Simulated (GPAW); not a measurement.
# An Al chain with two N atoms in line: relaxation, then transmission at several levels

How well does an Al chain with two N atoms in line conduct once its atoms have relaxed, and how much do cheaper levels lose?

Program: GPAW 26.7.0. Level of theory: GPAW LCAO, PAW setups; relaxation of the junction within the symmetry of its start, lead ends held, in the first sound run; inputs show where later runs differ. Results are calculated unless marked as measured.

Report form: the programs' logs are mostly left out.

## 1. The structure

The cell holds 16 atoms: 14 Al and 2 N. Cell: a = 9.000 Å, b = 9.000 Å, c = 35.983 Å, α = 90.0°, β = 90.0°, γ = 90.0°. Regions: left lead, 7 atoms (7 Al); channel, 2 atoms (2 N); right lead, 7 atoms (7 Al). Vacuum lies along a and b. The structure is stacked along c, and the current runs across the ab planes.

## 2. Relaxation

Transmission follows bond lengths closely, so the atoms between the held lead ends are relaxed first, within whatever symmetry the start has.

Input file run.py:

```python
import json
from ase import Atoms
from ase.constraints import FixAtoms
from ase.optimize import BFGS
from gpaw import GPAW, FermiDirac

device = Atoms(
    ['Al', 'Al', 'Al', 'Al', 'Al', 'Al', 'Al', 'N', 'N', 'Al', 'Al', 'Al', 'Al', 'Al', 'Al', 'Al'],
    positions=[
        [4.50000, 4.50000, 1.20000],
        [4.50000, 4.50000, 3.60000],
        [4.50000, 4.50000, 6.00000],
        [4.50000, 4.50000, 8.40000],
        [4.50000, 4.50000, 10.80000],
        [4.50000, 4.50000, 13.20000],
        [4.50000, 4.50000, 15.60000],
        [4.50000, 4.50000, 17.33130],
        [4.50000, 4.50000, 18.65130],
        [4.50000, 4.50000, 20.38260],
        [4.50000, 4.50000, 22.78260],
        [4.50000, 4.50000, 25.18260],
        [4.50000, 4.50000, 27.58260],
        [4.50000, 4.50000, 29.98260],
        [4.50000, 4.50000, 32.38260],
        [4.50000, 4.50000, 34.78260]],
    cell=[[9.0, 0.0, 0.0], [0.0, 9.0, 0.0], [0.0, 0.0, 35.9826]],
    pbc=True)

device.set_constraint(FixAtoms([0, 1, 2, 3, 4, 5, 10, 11, 12, 13, 14, 15]))
device.calc = GPAW(mode='lcao', basis='dzp', xc='PBE', h=0.18,
                   kpts={'size': (1, 1, 2), 'gamma': True},
                   symmetry={'tolerance': 1e-3, 'extra_ids': [1, 1, 1, 1, 1, 1, 0, 0, 0, 0, 1, 1, 1, 1, 1, 1]},
                   occupations=FermiDirac(0.1), maxiter=250,
                   mixer=dict(beta=0.1, nmaxold=8, weight=100.0),
                   convergence=dict(density=0.0001), txt='relax.txt')
path = []
opt = BFGS(device, maxstep=0.15)
opt.attach(lambda: path.append((device.get_potential_energy(), device.positions.tolist(), device.get_forces().tolist())))
relaxed = bool(opt.run(fmax=0.05, steps=50))
json.dump(dict(relaxed=relaxed, path=path, positions=device.positions.tolist(), moments=device.get_magnetic_moments().tolist(),
               forces=device.get_forces(apply_constraint=False).tolist()), open('result.json', 'w'))
```

Launch:

```sh
$ OMP_NUM_THREADS=1 OPENBLAS_NUM_THREADS=1 python run.py
```

It took 5.6 min on 1 thread of Arm Neoverse V1, shared host; peak memory 1.6 GiB.

Step by step:

```
step  energy less that of the first step (eV)  largest force (eV/Å)
   1                                   0.0000                3.8430
   2                                  -0.1130                2.6502
   3                                  -0.1634                0.5059
   4                                  -0.1704                0.2826
   5                                  -0.1740                0.0717
   6                                  -0.1740                0.0147
```

The atoms that moved most (Å):

```
atom     dx     dy      dz  length
  N8  0.000  0.000   0.039   0.039
  N9  0.000  0.000  -0.039   0.039
Al10  0.000  0.000  -0.030   0.030
 Al7  0.000  0.000   0.030   0.030
```

The relaxation lowered the energy of the cell by 0.174 eV (energies extrapolated to zero smearing; the optimiser's log prints free energies). The largest force left on a free atom is 0.015 eV/Å.

## 3. Double-zeta polarised basis

Localised orbitals split the wire into layers that couple to their neighbours alone, which is what the Green's function method needs; double zeta with polarisation is the usual level for numbers.

This step: GPAW LCAO, PAW setups; Landauer transmission from Green's functions with principal layers (ASE), zero bias (GPAW 26.7.0).

Input file run.py:

```python
import json
import numpy as np
from ase import Atoms
from ase.transport.calculators import TransportCalculator
from gpaw import GPAW, FermiDirac
from gpaw.lcao.tools import get_lcao_hamiltonian
from scipy.linalg import eigh

# The junction with lead layers at both ends, along the third cell vector
device = Atoms(
    ['Al', 'Al', 'Al', 'Al', 'Al', 'Al', 'Al', 'N', 'N', 'Al', 'Al', 'Al', 'Al', 'Al', 'Al', 'Al'],
    positions=[
        [4.50000, 4.50000, 1.20000],
        [4.50000, 4.50000, 3.60000],
        [4.50000, 4.50000, 6.00000],
        [4.50000, 4.50000, 8.40000],
        [4.50000, 4.50000, 10.80000],
        [4.50000, 4.50000, 13.20000],
        [4.50000, 4.50000, 15.63049],
        [4.50000, 4.50000, 17.37001],
        [4.50000, 4.50000, 18.61259],
        [4.50000, 4.50000, 20.35211],
        [4.50000, 4.50000, 22.78260],
        [4.50000, 4.50000, 25.18260],
        [4.50000, 4.50000, 27.58260],
        [4.50000, 4.50000, 29.98260],
        [4.50000, 4.50000, 32.38260],
        [4.50000, 4.50000, 34.78260]],
    cell=[[9.0, 0.0, 0.0], [0.0, 9.0, 0.0], [0.0, 0.0, 35.9826]],
    pbc=True)

# One principal layer of the lead: the first 4 atoms of the device
lead = Atoms(
    ['Al', 'Al', 'Al', 'Al'],
    positions=[
        [4.50000, 4.50000, 1.20000],
        [4.50000, 4.50000, 3.60000],
        [4.50000, 4.50000, 6.00000],
        [4.50000, 4.50000, 8.40000]],
    cell=[[9.0, 0.0, 0.0], [0.0, 9.0, 0.0], [0.0, 0.0, 9.6]],
    pbc=True)

settings = dict(mode='lcao', basis='dzp', xc='PBE', h=0.18,
                occupations=FermiDirac(0.1), maxiter=250,
                mixer=dict(beta=0.1, nmaxold=8, weight=100.0),
                convergence=dict(density=0.0001))
energies = np.arange(-2, 2 + 1e-9, 0.025)
eta = 0.0001
n1, n2 = 1, 1
# k and -k transmit alike, so half of the mesh across the current serves
mesh = [(i, j) for i in range(n1) for j in range(n2) if (i, j) <= (-i % n1, -j % n2)]
weights = np.array([1 if (i, j) == (-i % n1, -j % n2) else 2 for i, j in mesh]) / (n1 * n2)

# [... helper functions left out ...]
fermi_lead = ground_state(lead, (1, 1, 12), 'lead.txt')
fermi_device = ground_state(device, (1, 1, 2), 'device.txt')
# [... loop over the mesh left out, but for ...]
        # Shift the lead onto the potential of the device's first layer
        shift = ((H[:, 0, 0] - H0[:, 0, 0]) / S0[0, 0]).real.mean()
# [...]
kT = 8.617333e-5 * 300
bias = [0.1, 0.2, 0.5, 1.0, 1.5, 2.0]
# [... integrals and printing left out ...]
```

The job ended after 100 s (1 thread; peak memory 1.7 GiB).

Numbers from this step:

```yaml
conductance: 1.604 G₀
largest_coupling_past_the_next_principal_layer: 2.45e-15 eV
largest_misfit_of_the_first_principal_layer: 0.02088 eV
shift_that_aligns_the_lead: -0.004703 eV
basis_functions_of_the_junction: 208
basis_functions_of_a_principal_layer: 52
transmission_at_the_fermi_level_one_spin: 1.612
open_channels_of_the_lead_at_the_fermi_level_one_spin: 2
```

One spin. Transmission, zone mean against energy, zero at the Fermi level:

```
energy (eV)  transmission, zone mean
     -2.000                  0.00951
     -1.900                  0.00822
     -1.800                  0.00690
     -1.700                  0.00556
     -1.600                  0.00419
     -1.500                  0.00281
     -1.400                  0.00140
     -1.300                   8.8e-9
     -1.200                  1.6e-11
     -1.100                  4.2e-12
     -1.000                  2.6e-12
     -0.900                  2.2e-12
     -0.800                  2.0e-12
     -0.700                  1.9e-12
     -0.600                  9.5e-12
     -0.500                  8.0e-11
     -0.400                    0.103
     -0.300                     1.31
     -0.200                     1.51
     -0.100                     1.60
     -0.025                     1.62
      0.000                     1.61
      0.100                     1.56
      0.200                     1.46
      0.300                     1.35
      0.400                     1.25
      0.500                     1.18
      0.600                     1.13
      0.700                     1.10
      0.800                     1.07
      0.900                     1.06
      0.925                     1.84
      1.000                     1.46
      1.100                     1.29
      1.200                     1.22
      1.300                     1.18
      1.400                     1.15
      1.500                     1.14
      1.600                     1.13
      1.700                     1.12
      1.800                     1.12
      1.900                     1.12
      2.000                     1.12
```

Crossings of the lead's bands, unfolded to its shortest repeat. The open channels, zone mean by energy, zero at the Fermi level:

energy (eV), open channels, zone mean and a bar:
```
   -2.000       1.00 ##########
   -1.900       1.00 ##########
   -1.800       1.00 ##########
   -1.700       1.00 ##########
   -1.600       1.00 ##########
   -1.500       1.00 ##########
   -1.400       1.00 ##########
   -1.300       0.00 
   -1.200       0.00 
   -1.100       0.00 
   -1.000       0.00 
   -0.900       0.00 
   -0.800       0.00 
   -0.700       0.00 
   -0.600       0.00 
   -0.500       0.00 
   -0.400       2.00 ####################
   -0.300       2.00 ####################
   -0.200       2.00 ####################
   -0.100       2.00 ####################
    0.000       2.00 ####################
    0.100       2.00 ####################
    0.200       2.00 ####################
    0.300       2.00 ####################
    0.400       2.00 ####################
    0.500       2.00 ####################
    0.600       2.00 ####################
    0.700       2.00 ####################
    0.800       2.00 ####################
    0.900       2.00 ####################
    1.000       3.00 ##############################
    1.100       3.00 ##############################
    1.200       3.00 ##############################
    1.300       3.00 ##############################
    1.400       3.00 ##############################
    1.500       3.00 ##############################
    1.600       3.00 ##############################
    1.700       3.00 ##############################
    1.800       3.00 ##############################
    1.900       3.00 ##############################
    2.000       3.00 ##############################
```

Not self-consistent under bias; the bias window is split evenly. The current through one cell, from the zero-bias transmission by bias:

```
bias (V)  current through one cell, from the zero-bias transmission (μA)
   0.100                                                            12.4
   0.200                                                            24.7
   0.500                                                            59.5
   1.000                                                            96.8
   1.500                                                             119
   2.000                                                             143
```

Transmission of the three most open eigenchannels against energy, zero at the Fermi level:

```
energy (eV)  channel 1  channel 2  channel 3
     -2.000    0.00951    2.1e-12          0
     -1.800    0.00690    2.1e-12          0
     -1.600    0.00419    2.0e-12          0
     -1.400    0.00140    2.0e-12          0
     -1.200    1.4e-11    1.9e-12          0
     -1.000    1.8e-12          0          0
     -0.800    1.8e-12          0          0
     -0.600    3.9e-12    3.9e-12    1.7e-12
     -0.400     0.0513     0.0513    1.6e-12
     -0.200      0.755      0.755    1.6e-12
      0.000      0.806      0.806    1.5e-12
      0.200      0.729      0.729    1.5e-12
      0.400      0.627      0.627    3.8e-12
      0.600      0.567      0.567    5.8e-11
      0.800      0.537      0.537     3.5e-8
      1.000      0.522      0.522      0.411
      1.200      0.514      0.514      0.190
      1.400      0.513      0.513      0.130
      1.600      0.515      0.515      0.101
      1.800      0.519      0.519     0.0835
      2.000      0.523      0.523     0.0716
```

Couplings past the next layer reach 2.4e-15 eV, small enough to drop; the matrix elements of the cell's first layer differ from the bulk lead's by up to 0.021 eV. That layer keeps its own values in the calculation, and only beyond it is the lead taken as perfect. The Fermi levels of lead and junction count from different zeros of potential, one for each periodic cell; with both set to zero, the small remaining shift is what aligns them. By hand: G = 1.604 × 77.48 μS = 124 μS, a resistance of 8.05 kΩ; at 0.1 V a linear junction would pass 12.4 μA, and the integral over the bias window gives 12.4 μA.

## 4. Single-zeta polarised basis

The second zeta is dropped, the polarisation orbitals stay.

run.py: that of step 3 with these lines changed.

```diff
@@ -42,3 +42,3 @@
 
-settings = dict(mode='lcao', basis='dzp', xc='PBE', h=0.18,
+settings = dict(mode='lcao', basis='szp(dzp)', xc='PBE', h=0.18,
                 occupations=FermiDirac(0.1), maxiter=250,
```

It took 89 s on 1 thread; peak memory 1.7 GiB.

Numbers from this step:

* conductance: 1.521 G₀
* largest coupling past the next principal layer: 1.49e-15 eV
* largest misfit of the first principal layer: 0.02209 eV
* shift that aligns the lead: -0.006787 eV
* basis functions of the junction: 144
* basis functions of a principal layer: 36
* transmission at the Fermi level (one spin): 1.531

One spin. Table of transmission, zone mean by energy, zero at the Fermi level:

```
energy (eV)  transmission, zone mean
     -2.000                  0.00963
     -1.900                  0.00814
     -1.800                  0.00661
     -1.700                  0.00504
     -1.600                  0.00343
     -1.500                  0.00178
     -1.400                   6.4e-5
     -1.300                  1.9e-11
     -1.200                  2.9e-12
     -1.100                        0
     -1.000                        0
     -0.900                        0
     -0.800                        0
     -0.700                        0
     -0.600                        0
     -0.500                  2.1e-11
     -0.400                   1.1e-8
     -0.300                     1.14
     -0.200                     1.42
     -0.100                     1.51
     -0.025                     1.53
      0.000                     1.53
      0.100                     1.47
      0.200                     1.35
      0.300                     1.22
      0.400                     1.11
      0.500                     1.04
      0.600                    0.988
      0.700                    0.953
      0.775                     1.84
      0.800                     1.64
      0.900                     1.28
      1.000                     1.16
      1.100                     1.09
      1.200                     1.05
      1.300                     1.03
      1.400                     1.01
      1.500                     1.00
      1.600                     1.00
      1.700                    0.998
      1.800                    0.998
      1.900                     1.00
      2.000                     1.00
```

Crossings of the lead's bands, unfolded to its shortest repeat. The open channels, zone mean by energy, zero at the Fermi level:

```
energy (eV)  open channels, zone mean
     -2.000                         1
     -1.900                         1
     -1.800                         1
     -1.700                         1
     -1.600                         1
     -1.500                         1
     -1.400                         1
     -1.300                         0
     -1.200                         0
     -1.100                         0
     -1.000                         0
     -0.900                         0
     -0.800                         0
     -0.700                         0
     -0.600                         0
     -0.500                         0
     -0.400                         0
     -0.300                         2
     -0.200                         2
     -0.100                         2
      0.000                         2
      0.100                         2
      0.200                         2
      0.300                         2
      0.400                         2
      0.500                         2
      0.600                         2
      0.700                         2
      0.800                         3
      0.900                         3
      1.000                         3
      1.100                         3
      1.200                         3
      1.300                         3
      1.400                         3
      1.500                         3
      1.600                         3
      1.700                         3
      1.800                         3
      1.900                         3
      2.000                         3
```

Not self-consistent under bias; the bias window is split evenly. Current through one cell, from the zero-bias transmission against bias:

```
bias (V)  current through one cell, from the zero-bias transmission (μA)
   0.100                                                            11.8
   0.200                                                            23.4
   0.500                                                            55.8
   1.000                                                            86.6
   1.500                                                             107
   2.000                                                             133
```

Transmission of the three most open eigenchannels against energy, zero at the Fermi level:

```
energy (eV)  channel 1  channel 2  channel 3
     -2.000    0.00963          0          0
     -1.800    0.00661          0          0
     -1.600    0.00343          0          0
     -1.400     6.4e-5          0          0
     -1.200    2.9e-12          0          0
     -1.000          0          0          0
     -0.800          0          0          0
     -0.600          0          0          0
     -0.400     5.5e-9     5.5e-9          0
     -0.200      0.708      0.708          0
      0.000      0.765      0.765          0
      0.200      0.673      0.673    1.7e-12
      0.400      0.556      0.556    2.1e-11
      0.600      0.494      0.494     2.9e-9
      0.800      0.708      0.464      0.464
      1.000      0.448      0.448      0.262
      1.200      0.440      0.440      0.172
      1.400      0.440      0.440      0.134
      1.600      0.444      0.444      0.113
      1.800      0.449      0.449     0.0998
      2.000      0.457      0.457     0.0904
```

The conductance, 1.52 G₀, lies 5.2 % below that of the dzp run.

## 5. Minimal basis

The minimal basis is the cheapest rung: no second zeta and no polarisation.

run.py: that of step 4 with these lines changed.

```diff
@@ -42,3 +42,3 @@
 
-settings = dict(mode='lcao', basis='szp(dzp)', xc='PBE', h=0.18,
+settings = dict(mode='lcao', basis='sz(dzp)', xc='PBE', h=0.18,
                 occupations=FermiDirac(0.1), maxiter=250,
```

Wall time 53 s (1 thread); peak memory 1.5 GiB.

This step gave:

* conductance: 1.610 G₀
* largest coupling past the next principal layer: 9.49e-16 eV
* largest misfit of the first principal layer: 0.02459 eV
* shift that aligns the lead: -0.005254 eV
* basis functions of the junction: 64
* basis functions of a principal layer: 16
* transmission at the Fermi level (one spin): 1.617

One spin. The transmission, zone mean by energy, zero at the Fermi level:

```
energy (eV)  transmission, zone mean
     -2.000                  0.00376
     -1.800                   8.8e-4
     -1.600                  5.4e-12
     -1.400                        0
     -1.200                        0
     -1.000                        0
     -0.800                        0
     -0.600                  5.8e-12
     -0.400                    0.600
     -0.200                     1.51
     -0.025                     1.62
      0.000                     1.62
      0.200                     1.48
      0.400                     1.28
      0.600                     1.17
      0.650                     2.06
      0.800                     1.48
      1.000                     1.32
      1.200                     1.27
      1.400                     1.27
      1.600                     1.29
      1.800                     1.32
      2.000                     1.37
```

The conductance, 1.61 G₀, lies 0.3 % above that of the dzp run.

## 6. LDA in the dzp basis: xc = "LDA"

Back in the dzp basis, the functional changes from PBE to LDA, to set the spread between functionals beside that between bases.

run.py: that of step 5 with these lines changed.

```diff
@@ -42,3 +42,3 @@
 
-settings = dict(mode='lcao', basis='sz(dzp)', xc='PBE', h=0.18,
+settings = dict(mode='lcao', basis='dzp', xc='LDA', h=0.18,
                 occupations=FermiDirac(0.1), maxiter=250,
```

It took 92 s on 1 thread; peak memory 1.7 GiB.

Numbers from this step:

```yaml
conductance: 1.570 G₀
largest_coupling_past_the_next_principal_layer: 1.56e-15 eV
largest_misfit_of_the_first_principal_layer: 0.02145 eV
shift_that_aligns_the_lead: -0.005243 eV
basis_functions_of_the_junction: 208
basis_functions_of_a_principal_layer: 52
transmission_at_the_fermi_level_one_spin: 1.578
```

The conductance, 1.57 G₀, lies 2.1 % below that of the dzp run.

(Part 1 of 2 ends here.)

[Logs are printed without paths, hosts, clocks, repeated set-up lines and the standing remarks that a program may print on its own settings, such as how far it seeks lower states.]

[Hosts, paths, dates, database ids (printed as entryN), source tags and the programs' standing remarks are cut or masked in the printed files.]
